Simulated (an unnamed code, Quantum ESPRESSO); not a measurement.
# Tuning the work function of Mo(100), part 6 of 7

Aim: how a monolayer of each of several elements shifts the work function of Mo(100).

Quantum ESPRESSO 7.5; plane-wave DFT, PBE, GBRV ultrasoft pseudopotentials; geometry by the unnamed code with PAW datasets.

So far. Step 9 (Projections on atomic orbitals, Au overlayer): The atomic orbitals miss 0.1 % of the occupied states; for empty states the projections can miss much more. Step 10 (Relaxation with the unnamed code, Pd overlayer): The relaxation lowers the energy by 39 meV an atom. Held were the atoms numbered 1, 2 and 3; the forces quoted are those on the free ones.

## (11) Ground state, Pd overlayer

Level of this step: plane-wave DFT, PBE, GBRV ultrasoft pseudopotentials (Quantum ESPRESSO 7.5).

Pd.esm.in reads:

```
&control
  prefix = 'Pd.esm'
  outdir = './out'
  pseudo_dir = './pseudo'
  calculation = 'scf'
  tprnfor = .true.
/
&system
  ibrav = 0
  nat = 6
  ntyp = 2
  ecutwfc = 40
  ecutrho = 200
  occupations = 'smearing'
  smearing = 'mv'
  degauss = 0.02
  assume_isolated = 'esm'
  esm_bc = 'bc1'
/
&electrons
  conv_thr = 1e-07
  mixing_beta = 0.4
  electron_maxstep = 120
  mixing_mode = 'local-TF'
/
ATOMIC_SPECIES
  Mo  95.9500  mo_pbe_v1.uspp.F.UPF
  Pd  106.4200  pd_pbe_v1.4.uspp.F.UPF
CELL_PARAMETERS angstrom
  3.15000000000000 0.00000000000000 0.00000000000000
  0.00000000000000 3.15000000000000 0.00000000000000
  0.00000000000000 0.00000000000000 25.30000000000000
ATOMIC_POSITIONS crystal
  Mo  0.000000000000 0.000000000000 -0.154545473220
  Mo  0.500000000000 0.500000000000 -0.092292508820
  Mo  0.000000000000 0.000000000000 -0.030039544320
  Mo  0.500000000000 0.500000000000 0.032573635512
  Mo  -0.000000000000 0.000000000000 0.091594550596
  Pd  0.500000000000 0.500000000000 0.154545473220
K_POINTS automatic
  8 8 1 0 0 0
```

Launch:

```bash
$ OMP_NUM_THREADS=1 mpirun -n 4 pw.x -nk 4 -in Pd.esm.in > Pd.esm.out
```

What it wrote:

```text
[banner, memory and clock lines left out]
Program PWSCF v.7.5 starts

          URL

     Message from routine setup:
     using ibrav=0 with symmetry is DISCOURAGED, use correct ibrav instead

     G-vector sticks info

     bravais-lattice index     =            0
     lattice parameter (alat)  =       5.9526  a.u.
     unit-cell volume          =    1694.0968 (a.u.)^3
     number of atoms/cell      =            6
     number of atomic types    =            2
     number of electrons       =        86.00
     number of Kohn-Sham states=           52
     kinetic-energy cutoff     =      40.0000  Ry
     charge density cutoff     =     200.0000  Ry
     scf convergence threshold =      1.0E-07
     mixing beta               =       0.4000
     number of iterations used =            8  local-TF  mixing
     Exchange-correlation=  SLA  PW   PBX  PBC
                           (   1   4   3   4   0   0   0)

     Effective Screening Medium Method
     Boundary Conditions: Vacuum-Slab-Vacuum
     total charge in unit cell        =   0.0000
     grid points for fit at edges     =        4

     celldm(1)=   5.952637  celldm(2)=   0.000000  celldm(3)=   0.000000
     celldm(4)=   0.000000  celldm(5)=   0.000000  celldm(6)=   0.000000

     crystal axes: (cart. coord. in units of alat)
               a(1) = (   1.000000   0.000000   0.000000 )
               a(2) = (   0.000000   1.000000   0.000000 )
               a(3) = (   0.000000   0.000000   8.031746 )

     reciprocal axes: (cart. coord. in units 2 pi/alat)
               b(1) = (  1.000000  0.000000  0.000000 )
               b(2) = (  0.000000  1.000000  0.000000 )
               b(3) = (  0.000000  0.000000  0.124506 )

     PseudoPot. # 1 for Mo read from file:
     ./pseudo/mo_pbe_v1.uspp.F.UPF
     Pseudo is Ultrasoft + core correction, Zval = 14.0
     Generated by new atomic code, or converted to UPF format
     Using radial grid of  889 points,  6 beta functions with:
                l(1) =   0
                l(2) =   0
                l(3) =   1
                l(4) =   1
                l(5) =   2
                l(6) =   2
     Q(r) pseudized with  6 coefficients,  rinner =    1.000   1.000   1.000
                                                       1.000   1.000

     PseudoPot. # 2 for Pd read from file:
     ./pseudo/pd_pbe_v1.4.uspp.F.UPF
     Pseudo is Ultrasoft + core correction, Zval = 16.0
     Generated by new atomic code, or converted to UPF format
     Using radial grid of  887 points,  6 beta functions with:
                l(1) =   0
                l(2) =   0
                l(3) =   1
                l(4) =   1
                l(5) =   2
                l(6) =   2
     Q(r) pseudized with  8 coefficients,  rinner =    1.130   1.130   1.130
                                                       1.130   1.130

     atomic species   valence    mass     pseudopotential
     Mo               14.00    95.95000     Mo( 1.00)
     Pd               16.00   106.42000     Pd( 1.00)

      8 Sym. Ops. (no inversion) found

   Cartesian axes

     site n.     atom                  positions (alat units)
         1        Mo     tau(   1) = (   0.0000000   0.0000000  -1.2412700  )
         2        Mo     tau(   2) = (   0.5000000   0.5000000  -0.7412700  )
         3        Mo     tau(   3) = (   0.0000000   0.0000000  -0.2412700  )
         4        Mo     tau(   4) = (   0.5000000   0.5000000   0.2616232  )
         5        Mo     tau(   5) = (   0.0000000   0.0000000   0.7356642  )
         6        Pd     tau(   6) = (   0.5000000   0.5000000   1.2412700  )

     number of k points=    15  Marzari-Vanderbilt smearing, width (Ry)=  0.0200
                       cart. coord. in units 2pi/alat
        k(    1) = (   0.0000000   0.0000000   0.0000000), wk =   0.0312500
        k(    2) = (   0.0000000   0.1250000   0.0000000), wk =   0.1250000
        k(    3) = (   0.0000000   0.2500000   0.0000000), wk =   0.1250000
        k(    4) = (   0.0000000   0.3750000   0.0000000), wk =   0.1250000
        k(    5) = (   0.0000000  -0.5000000   0.0000000), wk =   0.0625000
        k(    6) = (   0.1250000   0.1250000   0.0000000), wk =   0.1250000
        k(    7) = (   0.1250000   0.2500000   0.0000000), wk =   0.2500000
        k(    8) = (   0.1250000   0.3750000   0.0000000), wk =   0.2500000
        k(    9) = (   0.1250000  -0.5000000   0.0000000), wk =   0.1250000
        k(   10) = (   0.2500000   0.2500000   0.0000000), wk =   0.1250000
        k(   11) = (   0.2500000   0.3750000   0.0000000), wk =   0.2500000
        k(   12) = (   0.2500000  -0.5000000   0.0000000), wk =   0.1250000
        k(   13) = (   0.3750000   0.3750000   0.0000000), wk =   0.1250000
        k(   14) = (   0.3750000  -0.5000000   0.0000000), wk =   0.1250000
        k(   15) = (  -0.5000000  -0.5000000   0.0000000), wk =   0.0312500

     Dense  grid:    80871 G-vectors     FFT dimensions: (  27,  27, 216)

     Smooth grid:    57637 G-vectors     FFT dimensions: (  24,  24, 200)

     Initial potential from superposition of free atoms

     starting charge      85.4947, renormalised to      86.0000

     negative rho (up, down):  7.939E-02 0.000E+00
     Starting wfcs are   77 randomized atomic wfcs

     Self-consistent Calculation

     iteration #  1     ecut=    40.00 Ry     beta= 0.40
     Davidson diagonalization with overlap
     c_bands:  4 eigenvalues not converged
     ethr =  1.00E-02,  avg # of iterations = 23.3

     negative rho (up, down):  3.628E-01 0.000E+00

     total energy              =    -868.33366940 Ry
     estimated scf accuracy    <     704.14120888 Ry

     iteration #  2     ecut=    40.00 Ry     beta= 0.40
     Davidson diagonalization with overlap
     c_bands:  1 eigenvalues not converged
     c_bands:  3 eigenvalues not converged
     c_bands:  3 eigenvalues not converged
     c_bands:  1 eigenvalues not converged
     ethr =  1.00E-02,  avg # of iterations = 19.4

     negative rho (up, down):  2.774E-01 0.000E+00

     total energy              =    -890.62579255 Ry
     estimated scf accuracy    <      25.01992303 Ry

     iteration #  3     ecut=    40.00 Ry     beta= 0.40
     Davidson diagonalization with overlap
     ethr =  1.00E-02,  avg # of iterations =  3.0

     negative rho (up, down):  2.889E-01 0.000E+00

     total energy              =    -896.63487065 Ry
     estimated scf accuracy    <     119.17362428 Ry

     iteration #  4     ecut=    40.00 Ry     beta= 0.40
     Davidson diagonalization with overlap
[...]
-6.9663  -6.8779  -6.8157  -6.6167  -5.8562  -5.8291  -5.6553  -5.4291
    -5.3618  -4.9015  -4.5742  -4.2459  -3.9975  -3.8340  -3.7283  -3.4692
    -3.1953  -3.1082  -2.6335  -1.8952

          k = 0.0000-0.5000 0.0000 (  7168 PWs)   bands (ev):

   -65.6226 -65.5887 -65.4184 -65.3588 -65.2241 -54.5125 -54.4617 -54.3674
   -40.3042 -40.2957 -39.9795 -39.9648 -39.6102 -39.5855 -39.5539 -39.4987
   -39.3971 -39.3363 -39.2146 -39.1634 -39.1226 -39.0407 -38.9655  -9.5203
    -9.4882  -8.7786  -8.6615  -8.0850  -7.7498  -7.7075  -7.5419  -7.3837
    -7.0260  -6.9068  -6.8597  -6.2282  -6.2186  -6.0007  -5.5334  -5.4359
    -5.2513  -4.5844  -4.3744  -4.1985  -3.8816  -3.6568  -3.3076  -3.2996
    -2.9195  -2.7404  -2.0839  -1.7237

          k = 0.1250 0.1250 0.0000 (  7219 PWs)   bands (ev):

   -65.7192 -65.6338 -65.4020 -65.3416 -65.1848 -54.4723 -54.4720 -54.3691
   -40.0314 -40.0111 -39.9859 -39.7964 -39.7617 -39.7495 -39.5515 -39.4637
   -39.4281 -39.2230 -39.1830 -39.1337 -39.0752 -38.9709 -38.9571 -10.5863
    -9.5370  -9.1719  -9.0608  -8.5162  -8.4946  -8.1385  -7.7450  -7.6838
    -7.0852  -6.8869  -6.8421  -6.7492  -6.2924  -6.1661  -6.1085  -5.3985
    -5.0866  -4.9942  -4.8866  -4.5991  -4.3877  -3.8566  -3.7638  -3.7107
    -3.2337  -2.8591  -2.7319  -2.5398

          k = 0.1250 0.2500 0.0000 (  7224 PWs)   bands (ev):

   -65.6817 -65.6170 -65.3902 -65.3600 -65.1978 -54.4887 -54.4707 -54.3681
   -40.1375 -40.1103 -39.9907 -39.8185 -39.7719 -39.7376 -39.5816 -39.4798
   -39.4004 -39.2487 -39.1941 -39.1554 -39.0946 -38.9856 -38.9786  -9.8142
    -9.1188  -8.7549  -8.5992  -8.4703  -8.3113  -7.8118  -7.5555  -7.4602
    -7.3254  -6.9213  -6.8527  -6.7707  -6.5595  -6.4279  -6.0296  -5.9784
    -5.3672  -4.9819  -4.7263  -4.4521  -4.1475  -3.8399  -3.5641  -3.3278
    -3.1775  -3.0778  -2.6250  -2.4610

          k = 0.1250 0.3750 0.0000 (  7221 PWs)   bands (ev):

   -65.6385 -65.5974 -65.3999 -65.3626 -65.2134 -54.5052 -54.4693 -54.3671
   -40.2359 -40.2146 -40.0283 -39.9139 -39.7176 -39.6620 -39.6088 -39.5004
   -39.3689 -39.2928 -39.2005 -39.1688 -39.1259 -39.0152 -38.9896  -9.1274
    -9.1071  -8.8775  -8.3982  -8.1504  -7.9966  -7.7178  -7.6223  -7.5623
    -7.1703  -7.0375  -6.8843  -6.5779  -6.3633  -5.9818  -5.9122  -5.5127
    -5.2403  -4.8098  -4.6661  -4.3560  -4.1600  -3.7484  -3.5993  -3.1373
    -3.0440  -2.9597  -2.4774  -2.0264

          k = 0.1250-0.5000 0.0000 (  7224 PWs)   bands (ev):

   -65.6195 -65.5857 -65.4152 -65.3558 -65.2212 -54.5120 -54.4687 -54.3667
   -40.2735 -40.2562 -40.0181 -40.0016 -39.6857 -39.6317 -39.5983 -39.4754
   -39.4085 -39.2889 -39.2177 -39.1628 -39.1535 -39.0201 -38.9978  -9.2145
    -9.1846  -8.5866  -8.4165  -8.1072  -7.8271  -7.7482  -7.6790  -7.4052
    -7.3824  -6.9088  -6.8976  -6.6022  -6.2377  -5.9972  -5.5360  -5.4525
    -4.8553  -4.4823  -4.3902  -4.3339  -4.0368  -3.7864  -3.3861  -3.0796
    -2.9595  -2.8207  -2.1860  -2.0195

          k = 0.2500 0.2500 0.0000 (  7234 PWs)   bands (ev):

   -65.6540 -65.6032 -65.3874 -65.3628 -65.2036 -54.4877 -54.4872 -54.3668
   -40.1311 -40.0977 -40.0629 -39.8706 -39.8639 -39.7681 -39.6188 -39.5125
   -39.3802 -39.2614 -39.1897 -39.1687 -39.1391 -39.0070 -38.9817  -9.2775
    -8.5114  -8.3601  -8.2134  -8.0192  -7.7939  -7.6770  -7.4771  -7.4269
    -7.4076  -7.1816  -7.1726  -6.9211  -6.8359  -6.7627  -6.2804  -6.1937
    -5.9161  -4.7113  -4.7084  -4.5190  -4.0433  -3.8309  -3.3220  -2.9865
    -2.7613  -2.7404  -2.3387  -2.2485

          k = 0.2500 0.3750 0.0000 (  7271 PWs)   bands (ev):

   -65.6244 -65.5870 -65.3992 -65.3539 -65.2107 -54.5041 -54.4861 -54.3655
   -40.2065 -40.1284 -40.1074 -40.0031 -39.8130 -39.7383 -39.6293 -39.5348
   -39.3720 -39.2895 -39.2260 -39.1962 -39.1327 -39.0370 -39.0016  -8.9156
    -8.4659  -8.4239  -8.3064  -8.0029  -7.9452  -7.6847  -7.6413  -7.4246
    -7.1190  -7.0248  -6.9335  -6.8278  -6.4685  -6.3508  -6.2612  -5.8016
    -5.5586  -4.6838  -4.5678  -4.1434  -3.9386  -3.5532  -3.1997  -3.1289
    -2.6566  -2.5862  -2.2405  -2.1056

          k = 0.2500-0.5000 0.0000 (  7292 PWs)   bands (ev):

   -65.6120 -65.5783 -65.4076 -65.3483 -65.2142 -54.5110 -54.4856 -54.3650
   -40.2228 -40.1753 -40.1180 -40.0802 -39.7521 -39.7126 -39.6368 -39.4699
   -39.4588 -39.3220 -39.2495 -39.1513 -39.1430 -39.0571 -39.0150  -8.7459
    -8.6676  -8.4892  -8.3943  -8.1318  -8.0402  -7.8239  -7.7050  -7.4391
    -7.1369  -7.0353  -6.8933  -6.6308  -6.3970  -5.8930  -5.7799  -5.5620
    -4.8955  -4.8445  -4.4997  -3.7518  -3.6862  -3.5373  -3.1203  -3.0012
    -2.7108  -2.6595  -2.1164  -1.9295

          k = 0.3750 0.3750 0.0000 (  7296 PWs)   bands (ev):

   -65.6103 -65.5758 -65.3995 -65.3448 -65.2082 -54.5031 -54.5028 -54.3639
   -40.2733 -40.2031 -40.0752 -39.9776 -39.9009 -39.7111 -39.5951 -39.5932
   -39.3864 -39.3729 -39.2800 -39.2050 -39.1617 -39.0440 -39.0037  -9.1245
    -8.8959  -8.2622  -8.1250  -8.0649  -7.9455  -7.5974  -7.5814  -7.3340
    -7.2473  -7.1703  -6.6501  -6.6253  -6.3066  -6.1627  -5.9331  -5.8050
    -5.5100  -4.0647  -3.7788  -3.6044  -3.5595  -3.2768  -2.9896  -2.7779
    -2.3881  -2.2812  -2.2343  -2.1354

          k = 0.3750-0.5000 0.0000 (  7300 PWs)   bands (ev):

   -65.6045 -65.5709 -65.3999 -65.3408 -65.2072 -54.5099 -54.5025 -54.3632
   -40.2869 -40.2800 -40.0467 -40.0436 -39.7699 -39.7440 -39.6285 -39.5364
   -39.4439 -39.3739 -39.3659 -39.1899 -39.1770 -39.0343 -39.0129  -9.1984
    -9.1050  -8.2503  -8.2489  -8.0854  -8.0037  -7.6258  -7.6081  -7.5042
    -7.2855  -7.2847  -6.7283  -6.4682  -6.2223  -5.9332  -5.4573  -5.3527
    -5.3269  -3.7501  -3.5406  -3.2036  -3.0110  -2.9707  -2.8914  -2.6338
    -2.4141  -2.2263  -2.0818  -1.9016

          k =-0.5000-0.5000 0.0000 (  7272 PWs)   bands (ev):

   -65.6014 -65.5678 -65.3967 -65.3377 -65.2043 -54.5094 -54.5094 -54.3625
   -40.3314 -40.3314 -40.0244 -40.0244 -39.7544 -39.6289 -39.6289 -39.5933
   -39.5570 -39.3811 -39.3651 -39.2203 -39.2203 -39.0121 -39.0121  -9.3784
    -9.2771  -8.3120  -8.2629  -8.0177  -8.0177  -7.7486  -7.7486  -7.5464
    -7.2337  -7.2337  -6.9001  -6.3674  -6.3674  -5.5509  -5.4727  -4.9668
    -4.9668  -2.9164  -2.8432  -2.8431  -2.8318  -2.5322  -2.3149  -2.1803
    -2.1049  -2.0795  -2.0357  -1.9214

     the Fermi energy is    -4.4235 ev

!    total energy              =    -895.15560287 Ry
     estimated scf accuracy    <       0.00000002 Ry
     smearing contrib. (-TS)   =       0.00052055 Ry
     internal energy E=F+TS    =    -895.15612342 Ry

     The total energy is F=E-TS. E is the sum of the following terms:
     one-electron contribution =   15454.57272570 Ry
     hartree contribution      =   -7749.56752946 Ry
     xc contribution           =    -127.82797928 Ry
     ewald contribution        =   -8472.33334039 Ry

     convergence has been achieved in  51 iterations

     negative rho (up, down):  8.087E-02 0.000E+00

     Forces acting on atoms (cartesian axes, Ry/au):

     atom    1 type  1   force =     0.00000000    0.00000000    0.05214356
     atom    2 type  1   force =     0.00000000    0.00000000   -0.04978234
     atom    3 type  1   force =     0.00000000    0.00000000   -0.00191472
     atom    4 type  1   force =     0.00000000    0.00000000    0.00168771
     atom    5 type  1   force =     0.00000000    0.00000000   -0.00260884
     atom    6 type  2   force =     0.00000000    0.00000000    0.00072362

     Total force =     0.072188     Total SCF correction =     0.001014

     XML data file, charge density, pseudopotentials, collected wavefunctions

Note: The following floating-point exceptions are signalling: IEEE_DIVIDE_BY_ZERO IEEE_UNDERFLOW_FLAG
Note: The following floating-point exceptions are signalling: IEEE_DIVIDE_BY_ZERO IEEE_UNDERFLOW_FLAG
Note: The following floating-point exceptions are signalling: IEEE_DIVIDE_BY_ZERO IEEE_UNDERFLOW_FLAG
Note: The following floating-point exceptions are signalling: IEEE_DIVIDE_BY_ZERO IEEE_UNDERFLOW_FLAG
```

Numbers from this step:

| Quantity | Value |
| --- | --- |
| free energy | -12179.2124 eV |
| Fermi energy | -4.423 eV |
| vacuum line at the lower end of the cell, over the Fermi level | 3.966 eV |
| vacuum line at the upper end of the cell, over the Fermi level | 4.881 eV |

The potential energy, planar mean oscillates, so the rows of the table below give means over windows of 1.52 Å about each position, cut where the curve ends. Its maxima inside the range that stand out by 2 % of the span (Å: eV): -3.2: -8.02, -1.5: -8.49, 0.0: -8.39, 1.5: -10.2, 3.3: -5.81. Its minima: -3.9: -23.4, -2.3: -24.0, -0.7: -24.0, 0.8: -24.2, 2.3: -24.1, 3.9: -7.26.

Electrostatic potential energy of an electron; zero at the Fermi level. Potential energy, planar mean against z; means over each step:

```csv
z (Å),"potential energy, planar mean (eV)"
-11.89,3.97
-10.37,3.97
-8.85,3.96
-7.33,3.93
-5.81,3.07
-4.29,-12.6
-2.77,-15.9
-1.25,-16.2
0.27,-16.0
1.79,-17.2
3.31,-8.73
4.83,0.127
6.35,4.75
7.87,4.88
9.39,4.88
10.91,4.88
12.43,4.88
```

The covered face stands at 4.88 eV against 3.91 eV when clean.

Inside the slab this potential holds the local part of the pseudopotentials, which can be repulsive at the nuclei; only its value in the vacuum has a meaning of its own.

(Part 6 of 7 ends here.)

[Logs are printed without paths, hosts, clocks, repeated set-up lines and the standing remarks that a program may print on its own settings, such as how far it seeks lower states.]

[Hosts, paths, dates, database ids (printed as entryN), source tags and the programs' standing remarks are cut or masked in the printed files.]

[Maps of the electrostatic potential energy from the unnamed code leave out the sawtooth potential of an applied field or a dipole correction, so their vacuum need not be flat; planar profiles and work functions include it.]
